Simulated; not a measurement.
# Angle-resolved view of ZrS2 on MoS2

On which sheet do the band edges of ZrS2 on MoS2 lie?

Program: an electronic-structure code. Level of theory: DFT, PBE, plane-wave PAW, default files, scalar-relativistic, in the first sound run; inputs show where later runs differ. Results are calculated unless marked as measured.

Most raw output is cut from this account.

## Step 1: The structure

The cell holds 21 atoms: 14 S, 3 Zr and 4 Mo. Cell: a = 6.304 Å, b = 6.304 Å, c = 23.147 Å, α = 90.0°, β = 90.0°, γ = 120.0°. It derives from ZrS2 and MoS2. How the cell was made: stack; lower: MoS2; upper: ZrS2; cells lower: 4; cells upper: 3; strain percent: 0.26. Regions: upper, 9 atoms (6 S and 3 Zr); lower, 12 atoms (8 S and 4 Mo). Vacuum lies along c.

## Step 2: Relaxing the atoms

Levels and vacuum steps follow bond lengths, so the atoms are relaxed first. A dipole correction cancels the field between unlike faces. A dispersion term is on, which sets the spacing of the sheets.

Input file input.yaml:

```yaml
crystal:
  lattice:
    - [6.3036713852, 0.0, 0.0]
    - [-3.1518356926, 5.4591395567, 0.0]
    - [0.0, 0.0, 23.1467899919]
  atoms:
    - { symbol: S, position: [0.333333333, 0.333333334, 0.697582256] }
    - { symbol: S, position: [0.666666667, 0.0, 0.697582256] }
    - { symbol: S, position: [1.0, 0.666666667, 0.697582256] }
    - { symbol: Zr, position: [0.0, 0.0, 0.634600738] }
    - { symbol: Zr, position: [0.333333333, 0.666666667, 0.634600738] }
    - { symbol: Zr, position: [0.666666667, 0.333333333, 0.634600738] }
    - { symbol: S, position: [0.333333333, 1.0, 0.571619219] }
    - { symbol: S, position: [0.666666667, 0.666666666, 0.571619219] }
    - { symbol: S, position: [1.0, 0.333333333, 0.571619219] }
    - { symbol: S, position: [0.0, 0.0, 0.435531234] }
    - { symbol: S, position: [0.0, 0.5, 0.435531234] }
    - { symbol: S, position: [0.5, 0.0, 0.435531234] }
    - { symbol: S, position: [0.5, 0.5, 0.435531234] }
    - { symbol: Mo, position: [0.333333334, 0.166666666, 0.368841641] }
    - { symbol: Mo, position: [0.333333334, 0.666666666, 0.368841641] }
    - { symbol: Mo, position: [0.833333334, 0.166666666, 0.368841641] }
    - { symbol: Mo, position: [0.833333334, 0.666666666, 0.368841641] }
    - { symbol: S, position: [0.0, 0.0, 0.302417744] }
    - { symbol: S, position: [0.0, 0.5, 0.302417744] }
    - { symbol: S, position: [0.5, 0.0, 0.302417744] }
    - { symbol: S, position: [0.5, 0.5, 0.302417744] }
kpoints:
  mp_grid: { grid: [6, 6, 1] }
scf:
  occupations: { method: fermi_dirac, width: 0.02 }
  n_extra_bands: 16
hamiltonian:
  xc: pbe
  pseudopotentials: { kind: paw }
  dispersion: d3bj
output:
  forces: true
  write_potential: true
  volumetric_format: []
efield:
  axis: 3
  dipole_correction: true
relax:
  f_tol: 0.03
  max_steps: 45
```

The run is started by

```sh
dft run input.yaml --threads 4 --pin off --max-ram 14336MiB --backend cpu --events-out ev --progress --plain --runs-dir out
```

It took 2.5 min on 4 threads of Arm Neoverse N1, shared host; peak memory 2.1 GiB; 9.6 min of CPU time.

Step by step:

| step | energy less that of the first step (eV) | largest force component (eV/Å) |
| --- | --- | --- |
| 1 | 0.0000 | 0.5907 |
| 2 | -0.0484 | 0.2129 |
| 3 | -0.0565 | 0.0331 |
| 4 | -0.0565 | 0.0323 |
| 5 | -0.0576 | 0.0038 |

The run keeps the 3 symmetry operations that it works with, so distortions that break them were not tested.

The atoms that moved most (Å):

| atom | dx | dy | dz | length |
| --- | --- | --- | --- | --- |
| S20 | 0.004 | 0.000 | -0.037 | 0.037 |
| S21 | -0.002 | -0.004 | -0.037 | 0.037 |
| S19 | -0.002 | 0.003 | -0.037 | 0.037 |
| S18 | 0.000 | 0.000 | -0.037 | 0.037 |
| Zr4 | 0.000 | 0.000 | 0.034 | 0.034 |
| S10 | 0.000 | 0.000 | 0.022 | 0.022 |
| S3 | 0.006 | -0.007 | 0.016 | 0.018 |
| S2 | -0.009 | -0.002 | 0.016 | 0.018 |

This step gave:

| Property | Result |
| --- | --- |
| free energy | -45035.9820 eV |
| Fermi energy | 2.169 eV |
| symmetry operations | 3 |
| gap on the k-mesh | 0.6211 eV |
| ionisation potential, upper face | 5.958 eV |
| upper vacuum level less the lowest empty level (Kohn–Sham affinity) | 5.337 eV |
| ionisation potential, lower face | 5.857 eV |

The relaxation ends 2.7 meV an atom lower, with a largest force component of 0.0038 eV/Å.

## Step 3: Effective bands

The supercell folds the bands of 3 small cells together. Projecting each state on the small cell's wave vectors undoes that and gives the initial-state part of what angle-resolved photoemission maps, without matrix elements.

Input file input.yaml:

```yaml
crystal:
  lattice:
    - [6.3036713852, 0.0, 0.0]
    - [-3.1518356926, 5.4591395567, 0.0]
    - [0.0, 0.0, 23.1467899919]
  atoms:
    - { symbol: S, position: [0.3345492429, 0.3348791034, 0.6982658861] }
    - { symbol: S, position: [0.6651208966, -0.0003298605, 0.6982658861] }
    - { symbol: S, position: [1.0003298605, 0.6654507571, 0.6982658861] }
    - { symbol: Zr, position: [0.0, 0.0, 0.6360524143] }
    - { symbol: Zr, position: [0.3333333333, 0.6666666667, 0.634329672] }
    - { symbol: Zr, position: [0.6666666667, 0.3333333333, 0.6348044649] }
    - { symbol: S, position: [0.3317987434, 1.0003585116, 0.5720699469] }
    - { symbol: S, position: [0.6685597682, 0.6682012566, 0.5720699469] }
    - { symbol: S, position: [0.9996414884, 0.3314402318, 0.5720699469] }
    - { symbol: S, position: [0.0, 0.0, 0.436467236] }
    - { symbol: S, position: [-9.34181e-05, 0.5015044673, 0.4361259187] }
    - { symbol: S, position: [0.5015978854, 9.34181e-05, 0.4361259187] }
    - { symbol: S, position: [0.4984955327, 0.4984021146, 0.4361259187] }
    - { symbol: Mo, position: [0.3331703967, 0.1657955799, 0.36857611] }
    - { symbol: Mo, position: [0.3333333333, 0.6666666667, 0.3685496731] }
    - { symbol: Mo, position: [0.8342044201, 0.1673748167, 0.36857611] }
    - { symbol: Mo, position: [0.8326251833, 0.6668296033, 0.36857611] }
    - { symbol: S, position: [0.0, 0.0, 0.3008229712] }
    - { symbol: S, position: [-5.04547e-05, 0.5006367116, 0.3008096994] }
    - { symbol: S, position: [0.5006871663, 5.04547e-05, 0.3008096994] }
    - { symbol: S, position: [0.4993632884, 0.4993128337, 0.3008096994] }
kpoints:
  mp_grid: { grid: [6, 6, 1] }
scf:
  occupations: { method: fermi_dirac, width: 0.02 }
  n_extra_bands: 23
hamiltonian:
  xc: pbe
  pseudopotentials: { kind: paw }
output:
  forces: true
  write_potential: true
  volumetric_format: []
  dos:
    projected:
      site_lists:
        upper: [0, 1, 2, 3, 4, 5, 6, 7, 8]
        lower: [9, 10, 11, 12, 13, 14, 15, 16, 17, 18, 19, 20]
    de: 0.05
    e_range: [-30, 12]
    method: { smearing: { sigma: 0.12, scheme: gaussian } }
  eigenstates:
    kpoints:
      - [0.0, 0.0, 0.0]
      - [-0.0625, 0.0, 0.0]
      - [-0.125, 0.0, 0.0]
      - [-0.1875, 0.0, 0.0]
      - [-0.25, 0.0, 0.0]
      - [-0.3125, 0.0, 0.0]
      # [... 29 more points ...]
      - [0.0, -0.125, 0.0]
      - [0.0, -0.0625, 0.0]
    e_range: [-6.0, 4.0]
    unfold:
      supercell_matrix: [[2, 1, 0], [-1, 1, 0], [0, 0, 1]]
      layers: { axis: 3, edges: [0.008392, 0.504272, 0.990682] }
efield:
  axis: 3
  dipole_correction: true
```

The job ended after 5.1 min (4 threads; peak memory 3.7 GiB).

Numbers from this step:

```
free energy                                    : -45028.9556 eV
zero of energy                                 : valence-band maximum
share of occupied states in no projected shell : 0.0086 of the occupied states in the window
ionisation potential, lower face               : 5.858 eV
```

A(k,E), total over k along the path and E. Zero: valence-band maximum.

Values in eV⁻¹, 12 rows by 16 columns, each cell a mean:
```
1.6 2.3 2.9 2.6 2.2 1.2 0.7 0.8 1.9 2.0 1.9 2.8 3.5 3.6 2.3 1.5
5.6 4.9 3.7 3.1 3.4 3.5 3.0 3.2 3.3 3.8 3.9 3.2 3.1 3.6 5.0 5.7
1.6 1.8 2.7 3.1 2.9 2.1 1.2 1.4 2.0 1.8 1.7 1.7 1.3 1.0 1.4 1.6
0.1 0.2 0.2 0.3 0.4 1.0 2.2 1.8 1.2 1.3 1.2 0.9 0.7 1.2 0.5 0.1
0.3 0.3 0.2 0.2 0.2 0.6 0.9 0.8 0.4 0.3 0.5 0.7 0.8 0.3 0.3 0.3
1.4 1.3 1.4 1.8 2.3 2.8 3.8 3.6 2.7 2.1 1.3 1.3 1.4 1.3 1.2 1.4
1.9 1.9 2.3 2.5 3.4 4.4 3.8 4.1 3.7 3.4 3.9 3.4 3.2 2.5 1.9 1.9
4.0 3.7 3.5 3.3 3.0 2.2 1.7 1.7 2.7 2.3 1.9 2.2 2.4 3.5 3.7 4.0
2.9 4.1 3.9 3.7 3.7 3.0 3.1 2.9 3.1 3.7 3.2 3.3 3.5 3.5 4.1 2.9
3.5 2.4 3.4 4.7 3.9 3.3 3.2 3.3 3.6 4.4 4.5 4.4 4.3 3.3 2.2 3.4
1.9 2.6 2.2 1.2 1.3 2.2 2.3 2.3 2.0 1.9 2.6 2.3 1.5 2.4 2.7 2.0
1.7 1.6 2.1 2.5 1.7 0.6 0.4 0.4 0.8 1.7 1.7 2.1 2.9 2.3 1.5 1.7
```
Columns: k along the path (Å⁻¹) from 0 to 2.72; rows upwards: E (eV) from -5.40 to 3.66.

A(k,E), top over k along the path and E. Zero: valence-band maximum.

Ten even steps from '0' (0.03 eV⁻¹) to '9' (4.25 eV⁻¹), each cell a mean:
```
000011000000000000001233310000
134433331000000001345655677421
752100013210000133453110112578
223332111234444334200000000012
334456655311111320000000000243
000001234687677520000000003200
000000000002321124431000131000
000000000000000000013344200000
000000000000000000000000000000
000000000001421000000000000000
000000122257677322100000000000
000013322563334565431111000000
002321124521012412467766642100
443211333100000030000122353344
765457542000110013001110125678
235873112211111236777777887632
134223553368887422433345421231
964446755420001344443221234469
455553233421112344441100001354
001100000013332100013310023310
000000000000000000000134320000
000000000000000000000000000000
```
Columns: k along the path (Å⁻¹) from 0 to 2.72; rows upwards: E (eV) from -5.40 to 3.66.

A(k,E), bottom over k along the path and E. Zero: valence-band maximum.

Values in eV⁻¹, 12 rows by 16 columns, each cell a mean:
```
1.20 1.21 1.68 1.60 1.82 1.11 0.69 0.72 1.76 1.63 0.88 1.08 1.44 1.75 1.30 1.20
3.46 3.56 3.07 2.62 2.37 2.41 2.26 2.32 2.12 1.90 2.44 2.40 2.70 2.98 3.51 3.47
0.39 0.47 0.76 0.94 0.71 0.34 0.23 0.26 0.60 1.36 1.59 1.60 1.17 0.87 0.50 0.40
0.08 0.08 0.09 0.09 0.09 0.08 0.08 0.08 0.09 0.12 0.15 0.13 0.10 0.10 0.08 0.08
0.25 0.22 0.12 0.10 0.14 0.44 0.62 0.57 0.29 0.18 0.32 0.17 0.10 0.12 0.22 0.25
1.32 1.18 1.26 1.39 1.50 1.46 1.48 1.51 1.77 1.48 1.06 1.21 1.26 1.17 1.15 1.32
1.69 1.31 1.24 1.49 1.76 2.25 2.86 2.70 1.66 1.50 1.71 1.56 1.48 1.54 1.51 1.70
1.67 2.30 2.52 1.65 1.68 1.84 1.29 1.38 1.95 1.87 1.59 1.45 1.51 1.78 1.92 1.66
1.44 1.37 1.09 2.00 2.35 1.71 1.33 1.42 1.76 1.44 0.97 1.00 1.00 1.19 1.52 1.44
0.48 0.68 1.54 2.21 1.89 1.96 2.33 2.22 2.07 2.53 2.88 3.13 3.17 1.97 0.77 0.49
1.25 1.40 1.35 0.72 0.81 1.11 1.19 1.16 1.11 1.27 1.56 1.32 1.14 1.60 1.47 1.25
1.62 1.49 2.06 2.38 1.63 0.53 0.32 0.37 0.78 1.61 1.57 1.76 1.99 1.70 1.38 1.62
```
Columns: k along the path (Å⁻¹) from 0 to 2.72; rows upwards: E (eV) from -5.40 to 3.66.

Peaks of A(k,E) at the labelled points: for each region the eleven nearest the zero at most, each over 6 % of that point's highest, and the highest may be left out; weight and spread sum the levels within three half widths or 0.3 eV, so near peaks share levels. Peaks of the spectral function, the first 40 of 92 rows:

```csv
point,weight on,E (eV),A (1/eV),weight near the peak,rms spread of levels (eV)
K,total,-2.56,6.003,2.826,0.143
K,total,-2.3,6.123,3.009,0.169
K,total,-2.1,3.971,3.363,0.203
K,total,-1.84,5.836,1.91,0.115
K,total,-1.52,4.264,0.925,0
K,total,-0.98,2.129,1.55,0.139
K,total,-0.7,4.626,1.514,0.125
K,total,0,0.824,0.171,0
K,total,2,4.54,2.228,0.144
K,total,2.28,5.596,2.228,0.144
K,total,2.76,10.04,4.622,0.124
K,top,-4.22,0.615,0.087,0.014
K,top,-3.72,8.016,2.911,0.07
K,top,-2.54,3.43,1.711,0.118
K,top,-2.3,5.216,2.497,0.166
K,top,-2.08,2.956,2.243,0.18
K,top,-1.84,2.159,0.952,0.117
K,top,2,4.054,0.996,0.008
K,top,2.68,6.045,1.966,0.066
K,bottom,-3.24,1.22,0.273,0.011
K,bottom,-2.64,3.99,1.114,0.041
K,bottom,-2.22,1.207,0.269,0.054
K,bottom,-1.84,3.677,0.958,0.091
K,bottom,-1.52,4.023,0.925,0
K,bottom,-0.98,2.05,1.519,0.14
K,bottom,-0.7,4.453,1.481,0.126
K,bottom,0,0.786,0.17,0
K,bottom,2.28,5.007,1.232,0.022
K,bottom,2.78,6.266,2.648,0.119
K,bottom,3,4.399,2.471,0.108
Γ,total,-2.64,1.735,0.347,0.046
Γ,total,-2.12,3.579,1.273,0.142
Γ,total,-1.84,2.092,1.18,0.137
Γ,total,-1.52,1.241,0.149,0
Γ,total,-1.14,5.391,3.098,0.081
Γ,total,-0.98,9.95,3.9,0.149
Γ,total,-0.7,4.873,4.973,0.234
Γ,total,-0.46,8.446,2.748,0.109
Γ,total,0,3.03,0.659,0
Γ,total,1.22,7.99,1.996,0
```

The DOS has structure finer than the step of the table below, so its rows give means over 2 eV, whole bins alone (the curve runs from -29.3 to 3.38 eV). Peaks (eV: height): total -27.3: 61.7, -12.1: 27.0, -3.9: 26.9, 2.9: 26.5; S 3p -3.9: 17.1, -3.2: 16.6, -2.6: 16.0, -1.5: 18.6; S 3s -12.1: 21.3; Mo 4d -5.1: 5.58, -3.2: 6.62, -0.8: 8.18, 2.3: 12.2; Zr 4d -3.6: 3.86, -2.9: 5.57, 1.2: 5.59, 3.2: 10.9.

* holds the states left over by the projection beside any projected weight of its own, shared among the starred shells. Table of DOS by E, zero at the valence-band maximum; means over each step; 7 of 10 lines; values in states/eV/cell:

```csv
E (eV),total,S 3p,S 3s,Mo 4d,Zr 4d,Zr 5s,Mo 5s
-28,8.97,0.124,0.0427,0,0.0117,0.0126,4.7e-6
-26,0.0335,3.1e-4,0,0,2.1e-5,1.3e-5,0
-24,0,0,0,0,0,0,0
-22,0,0,0,0,0,0,0
-20,0,0,0,0,0,0,0
-18,0,0,0,0,0,0,0
-16,0,0,0,0,0,0,0
-14,1.57,0.0545,1.01,0.0315,4.3e-4,0.0133,0.442
-12,12.4,0.216,10.1,0.814,0.548,0.423,0.176
-10,0,0,0,0,0,0,0
-8,0,0,0,0,0,0,0
-6,4.91,3.00,0.106,1.54,0.0113,0.00189,0.167
-4,16.5,10.7,0.573,2.80,1.69,0.297,0.180
-2,19.4,14.1,0.381,2.75,1.76,0.0691,0.0350
0,5.87,2.61,0.0811,2.45,0.547,0.0139,0.0355
2,15.4,4.23,0.197,5.57,4.78,0.0459,0.103
```

Simulated valence spectra by photon energy, shown to 13 eV, since a deeper line would dwarf them at some energies; the 100 % can be that line's tail at the edge; this run's widths, added to any smearing of the DOS itself: Gaussian 0.15 eV, Lorentzian 0.2 eV plus 0.05 an eV of depth. The intensity by binding energy, zero at the valence-band maximum; values in % of the maximum within 13 eV:

```
binding energy (eV)  21.2 eV  40.8 eV  1486.7 eV  5414.7 eV  9251.7 eV
                 -1     1.84     1.94       1.91      0.905      0.684
                  0     14.6     14.7       13.8       5.40       3.50
                  1     53.0     50.2       49.3       18.7       12.3
                  2     61.8     58.3       55.6       21.8       14.8
                  3     95.2     94.3       71.1       26.6       17.8
                  4     67.5     65.7       60.2       27.5       21.3
                  5     32.1     29.6       32.1       13.7       9.90
                  6     9.70     9.12       10.9       5.34       4.21
                  7     2.07     2.51       3.14       2.04       1.79
                  8     1.04     1.81       2.68       2.15       2.03
                  9    0.648     1.94       3.44       3.13       3.04
                 10    0.449     3.12       6.32       6.11       6.04
                 11        -     10.2       21.7       21.4       21.2
                 12        -     44.1       99.2       98.7       98.5
```

Maxima picked by a test of local sharpness, so broad peaks and shoulders can be missing; peaks within 0.45 eV of a curve's cut are left out. Valence peaks, by row:

```csv
photon energy (eV),binding energy (eV),height (% of the maximum within 13 eV),main shell,its share (%)
21.2,5.196,34.44,Mo 4d,61.94
21.2,2.846,100,Zr 4d,48.24
21.2,1.846,62.79,S 3p,45
21.2,0.8462,58.32,Mo 4d,60.25
40.8,27.3,131.9,Zr 4p,99.55
40.8,11.95,44.45,S 3s,60.39
40.8,5.196,31.48,Mo 4d,71.79
40.8,2.846,100,Zr 4d,51.24
40.8,1.896,58.77,Mo 4d,37.87
40.8,0.8462,56.33,Mo 4d,66.02
1487,27.3,159.1,Zr 4p,99.52
1487,12.05,100,S 3s,88.47
1487,5.196,35.15,Mo 4d,53.7
1487,2.846,72.6,S 3p,41.97
1487,1.746,57.84,S 3p,53.45
1487,0.8462,54.44,Mo 4d,57.05
5415,27.3,160.5,Zr 4p,99.64
5415,12.1,100,S 3s,94.02
5415,5.196,14.97,Mo 4d,44.33
5415,3.896,28.61,S 3p,30.35
5415,1.796,22.73,S 3p,44.49
5415,0.8462,20.64,Mo 4d,52.93
9252,27.3,146.4,Zr 4p,99.63
9252,12.1,100,S 3s,94.77
9252,5.196,10.69,Mo 4d,35.05
9252,3.896,22.06,S 3s,35.72
9252,1.796,15.53,S 3p,39.92
9252,0.8462,13.31,Mo 4d,46.32
```

The planar mean, electrostatic potential oscillates, so the rows of the table below give means over windows of 1 Å about each position, cut where the curve ends. Its maxima inside the range that stand out by 2 % of the span (Å: eV): 7.7: -6.30, 9.4: -6.34, 11.7: 5.22. Its minima: 7.1: -8.03, 8.5: -18.8, 10.0: -8.04, 14.8: -13.8.

From the valence-band maximum. The planar mean, electrostatic potential by z; means over each step:

| z (Å) | planar mean, electrostatic potential (eV) |
| --- | --- |
| 0 | 5.90 |
| 1 | 5.87 |
| 2 | 5.86 |
| 3 | 5.86 |
| 4 | 5.85 |
| 5 | 5.70 |
| 6 | 2.24 |
| 7 | -7.15 |
| 8 | -11.7 |
| 9 | -12.5 |
| 10 | -7.26 |
| 11 | 1.55 |
| 12 | 4.44 |
| 13 | -3.24 |
| 14 | -8.02 |
| 15 | -10.9 |
| 16 | -5.31 |
| 17 | 2.20 |
| 18 | 5.78 |
| 19 | 5.95 |
| 20 | 5.96 |
| 21 | 5.96 |
| 22 | 5.95 |
| 23 | 5.93 |

The intensity has structure finer than the step of the table below, so its rows give means over 2 eV, whole bins alone (the curve runs from -29.3 to 1.38 eV). Peaks (eV: height): S K-beta -2.9: 100.0; S K-beta, E along x -3.0: 103; S K-beta, E along y -3.0: 103; S K-beta, E along z -1.6: 112; S L2,3 -12.1: 99.9.

Shapes are the site's partial DOS without matrix elements, which overweights lines from ligand s bands. Table of intensity by emission energy less the core level's binding energy, zero at the valence-band maximum; means over each step; values in % of the unpolarised maximum:

| emission energy less the core level's binding energy (eV) | S K-beta | S K-beta, E along x | S K-beta, E along y | S K-beta, E along z | S L2,3 | Zr L-beta2 | Mo L-beta2 |
| --- | --- | --- | --- | --- | --- | --- | --- |
| -28 | 0.516 | 0.520 | 0.520 | 0.508 | 0.302 | 0.511 | 0.455 |
| -26 | 0.389 | 0.401 | 0.401 | 0.364 | 0.237 | 0.513 | 0.552 |
| -24 | 0.195 | 0.196 | 0.196 | 0.193 | 0.190 | 0.476 | 0.686 |
| -22 | 0.192 | 0.191 | 0.191 | 0.194 | 0.259 | 0.572 | 0.882 |
| -20 | 0.229 | 0.227 | 0.227 | 0.233 | 0.409 | 0.769 | 1.20 |
| -18 | 0.299 | 0.295 | 0.295 | 0.307 | 0.769 | 1.15 | 1.77 |
| -16 | 0.446 | 0.434 | 0.434 | 0.470 | 2.14 | 2.09 | 3.18 |
| -14 | 1.09 | 1.02 | 1.02 | 1.22 | 19.0 | 5.99 | 8.72 |
| -12 | 1.88 | 1.70 | 1.70 | 2.24 | 73.0 | 16.4 | 16.1 |
| -10 | 1.55 | 1.54 | 1.54 | 1.57 | 7.69 | 8.25 | 9.53 |
| -8 | 3.47 | 3.62 | 3.62 | 3.16 | 1.46 | 6.86 | 13.8 |
| -6 | 24.4 | 26.6 | 26.6 | 19.9 | 1.66 | 19.1 | 46.3 |
| -4 | 77.8 | 78.7 | 78.7 | 76.0 | 5.54 | 74.6 | 87.4 |
| -2 | 95.6 | 91.8 | 91.8 | 103 | 3.92 | 70.5 | 98.4 |
| 0 | 28.8 | 24.4 | 24.4 | 37.5 | 0.914 | 18.5 | 65.2 |

Sums over each group's atoms; left-over states aren't shared out by site. Site centres, by row:

```csv
group,element,shell,occupied states,centre of occupied part (eV),centre up to the window's top (eV)
upper,S,3s,10.53,-11.49,-11.36
upper,S,3p,27.3,-2.845,-2.324
upper,Zr,5s,1.639,-8.677,-7.263
upper,Zr,4p,17.61,-27.32,-27.32
upper,Zr,4d,8.155,-4.299,-0.1494
lower,S,3s,14.05,-11.51,-11.05
lower,S,3p,33.88,-3.206,-2.098
lower,Mo,5s,2.072,-9.626,-8.453
lower,Mo,4d,20.75,-3.503,-1.089
```

Table of broadened DOS, unweighted empty DOS by E, zero at the valence-band maximum; read off at these points:

E (eV), broadened DOS, unweighted empty DOS (states/eV/cell) and a bar:
```
    -0.97        0.0 
    -0.87        0.0 
    -0.77        0.0 
    -0.67        0.0 
    -0.57        0.0 
    -0.47        0.0 
    -0.37        0.0 
    -0.27        0.0 
    -0.17        0.0 
    -0.07        0.0 
     0.03        0.0 
     0.13        0.1 
     0.23        0.2 
     0.33        0.4 
     0.43        0.7 #
     0.53        1.3 ##
     0.63        1.9 ##
     0.73        2.7 ###
     0.83        3.4 ####
     1.03        4.8 ######
     1.13        5.4 #######
     1.23        5.9 #######
     1.33        6.3 ########
     1.43        6.6 ########
     1.53        7.1 #########
     1.63        7.9 ##########
     1.73        9.3 ############
     1.83       11.3 ##############
     1.93       13.8 #################
     2.03       16.4 ####################
     2.13       18.9 #######################
     2.23       20.8 ##########################
     2.33       22.2 ###########################
     2.43       23.1 #############################
     2.53       23.6 #############################
     2.63       24.0 ##############################
     2.73       24.2 ##############################
     2.83       24.1 ##############################
```

The spectra weight each projected shell by its atomic cross section (Dirac–Hartree–Slater) and angular factor, for linear light with the analyser at 54.7° from the polarisation. Broadening, on top of any smearing of the DOS itself: a Gaussian of 0.15 eV and a Lorentzian of 0.2 eV plus 0.05 times the binding energy (full widths), Fermi edge at 300 K. Each atom is damped by exp[−depth/(λ cos θ)], θ = 0° from the normal, λ from the universal curve. Curves are cut 10 eV under the photon energy, above any shell that the free atom's threshold puts out of reach, or at the lower edge of the window: 10.9 eV at 21.2 eV, 29.3 eV at 40.8 eV, 29.3 eV at 1486.7 eV, 29.3 eV at 5414.7 eV and 29.3 eV at 9251.7 eV. A star in tables and legends marks shells that hold the states left over by the projection (0.9 % of the filled ones), a stand-in for orbitals that the files don't project on. Dipole terms alone, which is rough above 3 keV; no background, satellites or final-state effects.

Share of each shell in the spectrum's area (%), by photon energy:

| shell | 21.2 eV | 40.8 eV | 1486.7 eV | 5414.7 eV | 9251.7 eV |
| --- | --- | --- | --- | --- | --- |
| S 3s | 0.0 | 7.6 | 22.8 | 30.7 | 34.3 |
| S 3p | 34.8 | 12.6 | 14.9 | 6.2 | 4.2 |
| Mo 5s | 0.0 | 0.0 | 0.4 | 1.0 | 1.5 |
| Mo 4d | 37.2 | 20.9 | 14.4 | 6.3 | 4.0 |
| Zr 4p | 0.0 | 42.0 | 41.8 | 52.8 | 53.3 |
| Zr 4d | 27.8 | 16.7 | 5.1 | 1.8 | 1.0 |

(Continued in part 2 of 3.)

[Logs are printed without paths, hosts, clocks, repeated set-up lines and the standing remarks that a program may print on its own settings, such as how far it seeks lower states.]

[Hosts, paths, dates, database ids (printed as entryN), source tags and the programs' standing remarks are cut or masked in the printed files.]

[Maps of the electrostatic potential energy from the program leave out the sawtooth potential of an applied field or a dipole correction, so their vacuum need not be flat; work functions include it.]
